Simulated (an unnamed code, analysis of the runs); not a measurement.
# From contact to tunnelling in a linear Rb chain, part 4 of 4

Aim: how does the conductance of a linear Rb chain fall as one bond is opened?

unnamed code; DFT PBE, plane waves, PAW; relaxation of a chain's period (the session's first sound run).

So far, conductance of the junction (G₀): step 4 (transmission, stretch of the bond -0.2 Å) 0.998; step 7 (stretch of the bond 0.7 Å) 0.961; step 8 (stretch of the bond 1.2 Å) 0.876; step 9 (stretch of the bond 1.8 Å) 0.712; step 11 (stretch of the bond 2.5 Å) 0.474.

## 12. Transmission between the leads, stretch of the bond 3.3 Å

Level of this step: DFT PBE, plane waves, PAW; transmission of a junction in a chain (unnamed code).

The bond is now opened by 3.3 Å, the other bonds kept.

The cell differs from the one that the last finished run ended in (c 57.067 → 57.867 Å).

Contents of input.yaml:

```yaml
crystal:
  lattice:
    - [7.5, 0.0, 0.0]
    - [0.0, 7.5, 0.0]
    - [0.0, 0.0, 57.8671578366]
  atoms:
    - { symbol: Rb, position: [0.5, 0.5, 0.0] }
    - { symbol: Rb, position: [0.5, 0.5, 0.07858107] }
    - { symbol: Rb, position: [0.5, 0.5, 0.157162139] }
    - { symbol: Rb, position: [0.5, 0.5, 0.235743209] }
    - { symbol: Rb, position: [0.5, 0.5, 0.314324278] }
    - { symbol: Rb, position: [0.5, 0.5, 0.392905348] }
    - { symbol: Rb, position: [0.5, 0.5, 0.528513583] }
    - { symbol: Rb, position: [0.5, 0.5, 0.607094652] }
    - { symbol: Rb, position: [0.5, 0.5, 0.685675722] }
    - { symbol: Rb, position: [0.5, 0.5, 0.764256791] }
    - { symbol: Rb, position: [0.5, 0.5, 0.842837861] }
    - { symbol: Rb, position: [0.5, 0.5, 0.92141893] }
kpoints:
  mp_grid: { grid: [1, 1, 3] }
scf:
  occupations: { method: fermi_dirac, width: 0.05 }
hamiltonian:
  xc: pbe
output:
  transmission:
    e_range: [-2, 2]
    de: 0.035
    kmesh: [1, 1]
    reduced_basis: true
    leads: [[11, 0]]
  dos: { projected: true, e_range: [-4, 3] }
  write_potential: true
  write_density: true
  volumetric_format: npy
```

Launch:

```
dft run input.yaml --threads 4 --pin off --max-ram 8192MiB --backend cpu --events-out ev --progress --plain --runs-dir out
```

Numbers of over 12 decimals in the logs are rounded to 6 here.

The log of the run:

```text
[...]
Crystal: 12 atoms, lattice volume = 3255.028 Å³
Basis set: ecut = 420 eV, 63689 PW (Γ)
Bands: 66, of which v1, the nominal top of the filled ones, is band 54 counted from 1 (53 counted from 0)
Symmetry: 16 space group operations
[...]
k-points: 2 of 3
[...]
basis      : 497 plane waves across, 72 finite elements along
  points     : 1, standing for a mesh of 1 x 1
[...]
filled         : 2.4 meV over the level at which it is neutral
    channels       : 1.000000e0 a spin
[...]
junction   : crystal 0 to crystal 0, -2.27 to 51.05 Å
    transmission   : 2.338715e-1 a spin
[...]
conductance    : 3.1440e13 S/m² at 300 K (3.1384e13 on every other energy)
[...]
resistance     : 2.4547e-2 Ω µm² beyond half of each lead's own
[key lines of the parts left out:]
SCF converged after 12 iterations
Free energy (F): -39206.814146 eV
Fermi energy:    -1.220320 eV
```

Run time: 50 s. Hardware: 4 threads of Arm Neoverse V2, shared host; peak memory 2.7 GiB; 2.9 min of CPU time.

The conductance is 0.228 G₀, with 1 channel a spin open in the lead. The conductance is 0.48 times that of the last run that gave one. The lead's Hamiltonian steps by 2.5 meV, which the program lets pass, though it counts in the error estimate.

## 13. The open system, stretch of the bond 4.2 Å

The bond is now opened by 4.2 Å, the other bonds kept.

The cell differs from the one that the last finished run ended in (c 57.867 → 58.767 Å).

input.yaml, the sections that differ from step 12:

```yaml
crystal:
  lattice:
    - [7.5, 0.0, 0.0]
    - [0.0, 7.5, 0.0]
    - [0.0, 0.0, 58.7671578366]
  atoms:
    - { symbol: Rb, position: [0.5, 0.5, 0.0] }
    - { symbol: Rb, position: [0.5, 0.5, 0.077377626] }
    - { symbol: Rb, position: [0.5, 0.5, 0.154755252] }
    - { symbol: Rb, position: [0.5, 0.5, 0.232132878] }
    - { symbol: Rb, position: [0.5, 0.5, 0.309510504] }
    - { symbol: Rb, position: [0.5, 0.5, 0.386888129] }
    - { symbol: Rb, position: [0.5, 0.5, 0.535734245] }
    - { symbol: Rb, position: [0.5, 0.5, 0.613111871] }
    - { symbol: Rb, position: [0.5, 0.5, 0.690489496] }
    - { symbol: Rb, position: [0.5, 0.5, 0.767867122] }
    - { symbol: Rb, position: [0.5, 0.5, 0.845244748] }
    - { symbol: Rb, position: [0.5, 0.5, 0.922622374] }
# kpoints, scf, hamiltonian, output: as in step 12
```

The log of the run:

```text
[...]
Crystal: 12 atoms, lattice volume = 3305.653 Å³
Basis set: ecut = 420 eV, 64685 PW (Γ)
Bands: 66, of which v1, the nominal top of the filled ones, is band 54 counted from 1 (53 counted from 0)
Symmetry: 16 space group operations
[...]
k-points: 2 of 3
[...]
basis      : 497 plane waves across, 73 finite elements along
  points     : 1, standing for a mesh of 1 x 1
[...]
filled         : 2.5 meV over the level at which it is neutral
    channels       : 1.000000e0 a spin
[...]
junction   : crystal 0 to crystal 0, -2.27 to 51.95 Å
    transmission   : 7.714345e-2 a spin
[...]
conductance    : 1.0332e13 S/m² at 300 K (1.0310e13 on every other energy)
[...]
resistance     : 8.9529e-2 Ω µm² beyond half of each lead's own
[key lines of the parts left out:]
SCF converged after 12 iterations
Free energy (F): -39206.802148 eV
Fermi energy:    -1.233502 eV
```

Run time: 50 s. Hardware: 4 threads; peak memory 2.8 GiB.

The conductance is 0.0750 G₀, with 1 channel a spin open in the lead. The conductance is 0.33 times that of the last run that gave one. The lead's Hamiltonian steps by 2.5 meV, which the program lets pass, though it counts in the error estimate.

## 14. Comparing the runs

Times are for 4 threads of Arm Neoverse V2, shared host. Results by setting:

| no. | stretch of the bond (Å) | conductance at 300 K (G₀) | time | memory (GiB) |
| --- | --- | --- | --- | --- |
| 1 | -0.2 | 0.9979 | 38 s | 2.6 |
| 2 | 0.3 | 0.9938 | 38 s | 2.6 |
| 3 | 0.7 | 0.9615 | 39 s | 2.6 |
| 4 | 1.2 | 0.8759 | 43 s | 2.6 |
| 5 | 1.8 | 0.7115 | 40 s | 2.7 |
| 6 | 2.5 | 0.4742 | 42 s | 2.7 |
| 7 | 3.3 | 0.2282 | 50 s | 2.7 |
| 8 | 4.2 | 0.07501 | 50 s | 2.8 |

The runs together. Transmission against energy, zero at the Fermi level:

| energy (eV) | -0.2 | 0.3 | 1.2 | 1.8 | 3.3 | 4.2 |
| --- | --- | --- | --- | --- | --- | --- |
| -2.000 | 0 | 0 | 0 | 0 | 0 | 0 |
| -1.790 | 0 | 0 | 0 | 0 | 0 | 0 |
| -1.615 | 0 | 0 | 0 | 0 | 0 | 0 |
| -1.405 | 0 | 0 | 0 | 0 | 0 | 0 |
| -1.195 | 0 | 0 | 0 | 0 | 0 | 0 |
| -0.985 | 0 | 0 | 0 | 0 | 0 | 0 |
| -0.810 | 0 | 0 | 0 | 0 | 0 | 0 |
| -0.600 | 0 | 0 | 0 | 0 | 0 | 0 |
| -0.390 | 0.987 | 0.967 | 0.572 | 0.315 | 0.0481 | 0.0126 |
| -0.215 | 0.995 | 0.987 | 0.780 | 0.553 | 0.126 | 0.0365 |
| -0.005 | 0.998 | 0.994 | 0.879 | 0.718 | 0.234 | 0.0771 |
| 0.205 | 0.998 | 0.993 | 0.858 | 0.679 | 0.206 | 0.0683 |
| 0.415 | 0.998 | 0.995 | 0.889 | 0.737 | 0.261 | 0.0939 |
| 0.590 | 0.999 | 0.996 | 0.917 | 0.795 | 0.334 | 0.132 |
| 0.800 | 0.999 | 0.997 | 0.942 | 0.852 | 0.440 | 0.199 |
| 1.010 | 0.999 | 0.998 | 0.959 | 0.893 | 0.550 | 0.289 |
| 1.080 | 0.999 | 0.998 | 0.961 | 0.900 | 0.579 | 0.318 |
| 1.115 | 0.999 | 0.998 | 0.961 | 0.902 | 0.591 | 0.332 |
| 1.150 | 0.999 | 0.998 | 0.961 | 0.903 | 0.602 | 0.346 |
| 1.185 | 0.999 | 0.998 | 0.960 | 0.903 | 0.610 | 0.358 |
| 1.395 | 0.995 | 0.988 | 0.829 | 0.695 | 0.406 | 0.243 |
| 1.605 | 1.000 | 0.999 | 0.995 | 0.997 | 0.982 | 0.867 |
| 1.815 | 1.000 | 1.000 | 1.000 | 1.000 | 0.975 | 0.884 |

## 15. Fit

This step: exponential fit of the tunnelling conductance (analysis of the runs above).

A straight line through the logarithm tests for exponential decay.

The conductance of the junction by stretch of one bond:

| stretch of one bond (Å) | conductance of the junction (G₀) |
| --- | --- |
| 1.800 | 0.712 |
| 2.500 | 0.474 |
| 3.300 | 0.228 |
| 4.200 | 0.0750 |

Least-squares line through the logarithm of the conductance of the junction (ln values against stretch of one bond). The fit:

| slope | intercept | r.m.s. residual | points |
| --- | --- | --- | --- |
| -0.9432 | 1.494 | 0.13 | 4 |

By hand, from the two widest gaps: β = ln(0.228 / 0.0750) / 0.9 Å = 1.24 per Å. With G ∝ exp(−2κd), κ = 0.618 Å⁻¹, and a flat barrier of ħ²κ²/2m = 3.81 eV·Å² × κ² = 1.46 eV would give it.

## 16. A repeat with changed settings

This step: DFT PBE, plane waves, PAW; transmission of a junction in a chain; changed: scf.occupations.method = "cold", scf.occupations.width = 0.1, kpoints.mp_grid.shift = [0.0, 0.0, 0.5] (unnamed code).

The atoms of the transmission run (1.2 Å) are kept and the input is varied, to see whether the result depends on it.

input.yaml, the sections that differ from step 13:

```yaml
crystal:
  lattice:
    - [7.5, 0.0, 0.0]
    - [0.0, 7.5, 0.0]
    - [0.0, 0.0, 55.7671578366]
  atoms:
    - { symbol: Rb, position: [0.5, 0.5, 0.0] }
    - { symbol: Rb, position: [0.5, 0.5, 0.081540163] }
    - { symbol: Rb, position: [0.5, 0.5, 0.163080326] }
    - { symbol: Rb, position: [0.5, 0.5, 0.24462049] }
    - { symbol: Rb, position: [0.5, 0.5, 0.326160653] }
    - { symbol: Rb, position: [0.5, 0.5, 0.407700816] }
    - { symbol: Rb, position: [0.5, 0.5, 0.510759021] }
    - { symbol: Rb, position: [0.5, 0.5, 0.592299184] }
    - { symbol: Rb, position: [0.5, 0.5, 0.673839347] }
    - { symbol: Rb, position: [0.5, 0.5, 0.75537951] }
    - { symbol: Rb, position: [0.5, 0.5, 0.836919674] }
    - { symbol: Rb, position: [0.5, 0.5, 0.918459837] }
kpoints:
  mp_grid: { grid: [1, 1, 3], shift: [0.0, 0.0, 0.5] }
scf:
  occupations: { method: cold, width: 0.1 }
# hamiltonian, output: as in step 13
```

The log of the run:

```text
[...]
Crystal: 12 atoms, lattice volume = 3136.903 Å³
Basis set: ecut = 420 eV, 61435 PW (Γ)
Bands: 66, of which v1, the nominal top of the filled ones, is band 54 counted from 1 (53 counted from 0)
Symmetry: 16 space group operations
[...]
k-points: 2 of 3
[...]
SCF iter   1: F=—  HF=-39206.764351 eV  |F-HF|=—  |Δ(HF+E_count)|=         —  Δρ=1.20e-3  dr2=9.53e-1  ethr=1.77e-3  ⟨swp⟩=11.0  Hψ=533  notcnv=0
[...]
SCF iter   9: F=-39206.880969 eV  HF=-39206.880969 eV  |F-HF|=5.63e-9  |Δ(HF+E_count)|=   9.69e-8  S|Δr|=    0.00e0  Δρ=7.52e-7  dr2=3.75e-8  ethr=9.26e-11  ⟨swp⟩=55.5  Hψ=969  notcnv=0
SCF 1 converged in 9 iterations: F = -39206.880969 eV  dr2 = 3.75e-8
[...]
transmission: 70 of 420 steps passed
transmission: 140 of 420 steps passed
[...]
transmission: 420 of 420 steps passed
SCF converged after 9 iterations
Stability not checked: this state was not tested for a lower state beside it, because cold or Methfessel-Paxton smearing, or corrected tetrahedra, fill the levels in a way that the test cannot read (fill_not_monotonic; see scf.lower_state_search)
Free energy (F): -39206.880969 eV
[...]
Internal energy: -39206.885438 eV  (E = F + TS)
E sigma→0 (E₀):  -39206.882459 eV
Entropy (-TS):   0.004469 eV (0.372 meV/atom)
Fermi energy:    -1.190144 eV
Step filling:    the computed levels leave a gap of 0.1168 eV = 1.2 smearing widths at the electron count; against every level under it full and every level over it empty, smearing changes F+E_penalty+E_count by +8.463 meV and its σ→0 estimate by +6.973 meV
[...]
--- Band table (eV) ---
  k-point 0: bands = [... 50 lower, -1.6413, -1.5244, -1.4365, -1.2466, -1.1298, -0.8728, -0.7231, -0.4114, ... 8 higher]
  k-point 1: bands = [... 50 lower, -1.6122, -1.5674, -1.3689, -1.3276, -1.0304, -0.9818, -0.5935, -0.5505, ... 8 higher]
--- Transmission ---
  basis      : 497 plane waves across, 70 finite elements along
  points     : 1, standing for a mesh of 1 x 1
[...]
filled         : 1.8 meV under the level at which it is neutral
    channels       : 1.000000e0 a spin
[...]
junction   : crystal 0 to crystal 0, -2.27 to 48.95 Å
    transmission   : 8.911474e-1 a spin
[...]
conductance    : 1.2204e14 S/m² at 300 K (1.2199e14 on every other energy)
[...]
resistance     : 9.3426e-4 Ω µm² beyond half of each lead's own
```

Elapsed: 44 s, on 4 threads; peak memory 2.6 GiB; 2.6 min of CPU time.

Numbers from this step:

* energy at zero smearing: -39206.8825 eV
* transmission at the energy nearest the Fermi level, one spin: 0.8911
* step of the lead's Hamiltonian: 2.1 meV
* conductance of the junction: 0.8860 G₀

Transmission, one spin against energy, zero at the Fermi level:

energy (eV), transmission, one spin and a bar:
```
   -2.000      0.000 
   -1.790      0.000 
   -1.615      0.000 
   -1.405      0.000 
   -1.195      0.000 
   -0.985      0.000 
   -0.810      0.000 
   -0.600      0.000 
   -0.390      0.557 #################
   -0.215      0.764 #######################
   -0.005      0.891 ###########################
    0.205      0.855 ##########################
    0.415      0.889 ###########################
    0.590      0.917 ############################
    0.800      0.941 ############################
    1.010      0.959 #############################
    1.115      0.961 #############################
    1.185      0.960 #############################
    1.395      0.846 #########################
    1.605      0.995 ##############################
    1.815      1.000 ##############################
```

It took 44 s against 43 s for the run it varies, and the conductance is 0.886 G₀ against 0.876 G₀.

The two runs compared:

| quantity | this run | the run it varies | difference |
| --- | --- | --- | --- |
| transmission at the energy nearest the Fermi level, one spin | 0.89115 | 0.87939 | 0.0118 |
| conductance of the junction (G₀) | 0.88599 | 0.87590 | 0.0101 |

## 17. A varied input

This step: DFT PBE, plane waves, PAW; transmission of a junction in a chain; changed: output.transmission.e_range = [-0.1, 0.1], output.transmission.de = 0.035 (unnamed code).

The atoms of the transmission run (1.2 Å) are kept and the input is varied, to see whether the result depends on it.

input.yaml, as its differences from that of step 16:

```diff
@@ -19,5 +19,5 @@
 kpoints:
-  mp_grid: { grid: [1, 1, 3], shift: [0.0, 0.0, 0.5] }
+  mp_grid: { grid: [1, 1, 3] }
 scf:
-  occupations: { method: cold, width: 0.1 }
+  occupations: { method: fermi_dirac, width: 0.05 }
 hamiltonian:
@@ -26,3 +26,3 @@
   transmission:
-    e_range: [-2, 2]
+    e_range: [-0.1, 0.1]
     de: 0.035
```

The log of the run:

```text
[...]
Crystal: 12 atoms, lattice volume = 3136.903 Å³
Basis set: ecut = 420 eV, 61435 PW (Γ)
Bands: 66, of which v1, the nominal top of the filled ones, is band 54 counted from 1 (53 counted from 0)
Symmetry: 16 space group operations
[...]
k-points: 2 of 3
[...]
SCF iter   1: F=—  HF=-39206.811237 eV  |F-HF|=—  |Δ(HF+E_count)|=         —  Δρ=1.22e-3  dr2=9.67e-1  ethr=1.77e-3  ⟨swp⟩=18.0  Hψ=713  notcnv=0
[...]
SCF iter   9: F=-39206.930906 eV  HF=-39206.930906 eV  |F-HF|=2.90e-9  |Δ(HF+E_count)|=   2.64e-9  Δρ=5.56e-7  dr2=3.06e-8  ethr=9.26e-11  ⟨swp⟩=49.0  Hψ=723  notcnv=0
SCF 1 converged in 9 iterations: F = -39206.930906 eV  dr2 = 3.06e-8
[...]
transmission: 70 of 420 steps passed
transmission: 140 of 420 steps passed
[...]
transmission: 420 of 420 steps passed
SCF converged after 9 iterations
Free energy (F): -39206.930906 eV
[...]
Internal energy: -39206.833568 eV  (E = F + TS)
E sigma→0 (E₀):  -39206.882237 eV
Entropy (-TS):   -0.097338 eV (-8.111 meV/atom)
Fermi energy:    -1.186417 eV
[...]
--- Band table (eV) ---
  k-point 0: bands = [... 50 lower, -1.6503, -1.5046, -1.4606, -1.2093, -1.1707, -0.8237, -0.7754, -0.3455, ... 8 higher]
  k-point 1: bands = [... 50 lower, -1.6241, -1.5526, -1.3985, -1.2960, -1.0732, -0.9372, -0.6518, -0.4906, ... 8 higher]
--- Transmission ---
  basis      : 497 plane waves across, 70 finite elements along
  points     : 1, standing for a mesh of 1 x 1
[...]
channels       : 1.000000e0 a spin
    conductance    : none, the energies end too early or step too widely for 300 K: set another output.transmission.e_range or a lower de, or, where they end at an eighth of basis.ecutwfc, a higher one
  junction   : crystal 0 to crystal 0, -2.27 to 48.95 Å
    transmission   : 8.794997e-1 a spin
[...]
```

It took 16 s on 4 threads; peak memory 2.6 GiB; 56 s of CPU time.

This step gave:

```yaml
energy_at_zero_smearing: -39206.8822 eV
transmission_at_the_energy_nearest_the_fermi_level_one_spin: 0.8795
step_of_the_lead_s_hamiltonian: 1.4 meV
```

Table of transmission, one spin by energy, zero at the Fermi level:

| energy (eV) | transmission, one spin |
| --- | --- |
| -0.1000 | 0.857 |
| -0.0650 | 0.870 |
| -0.0300 | 0.877 |
| 0.0050 | 0.879 |
| 0.0400 | 0.877 |
| 0.0750 | 0.873 |

It took 16 s against 43 s for the run it varies; the program gives no conductance for this window, step and temperature, so that result is lost.

The transmission at the energy nearest the Fermi level, one spin, channels at the energy nearest the Fermi level, one spin and step of the lead's Hamiltonian stay within 0.2 % plus 0.001 of the run it varies.

## 18. Summary of results

```json
{
  "conductance, bond stretched by -0.2 Å": "0.998 G₀",
  "conductance, bond stretched by 0.3 Å": "0.994 G₀",
  "conductance, bond stretched by 0.7 Å": "0.961 G₀",
  "conductance, bond stretched by 1.2 Å": "0.876 G₀",
  "conductance, bond stretched by 1.8 Å": "0.712 G₀",
  "conductance, bond stretched by 2.5 Å": "0.474 G₀",
  "conductance, bond stretched by 3.3 Å": "0.228 G₀",
  "conductance, bond stretched by 4.2 Å": "0.0750 G₀",
  "mean slope of −ln G over the 4 widest gaps": "0.94 per Å, one decade in 2.44 Å"
}
```

The conductance falls from 0.998 G₀ to 0.0750 G₀ as the bond goes from -0.2 to 4.2 Å of stretch. The fit over the 4 widest gaps begins near contact or bends, so its slope of 0.94 per Å is a mean and no vacuum decay constant. The other bonds were kept at the relaxed length, so the jump to contact of a real chain is absent. Transport is coherent and elastic here: the atoms are frozen, so scattering by vibrations plays no part. The box is narrow for bonds this long, so the chain feels its sideways images. The lead's cell of one atom keeps the chain straight and evenly spaced; a zigzag or dimerised form may lie lower.

[Logs are printed without paths, hosts, clocks, repeated set-up lines and the standing remarks that a program may print on its own settings, such as how far it seeks lower states.]

[Hosts, paths, dates, database ids (printed as entryN), source tags and the programs' standing remarks are cut or masked in the printed files.]
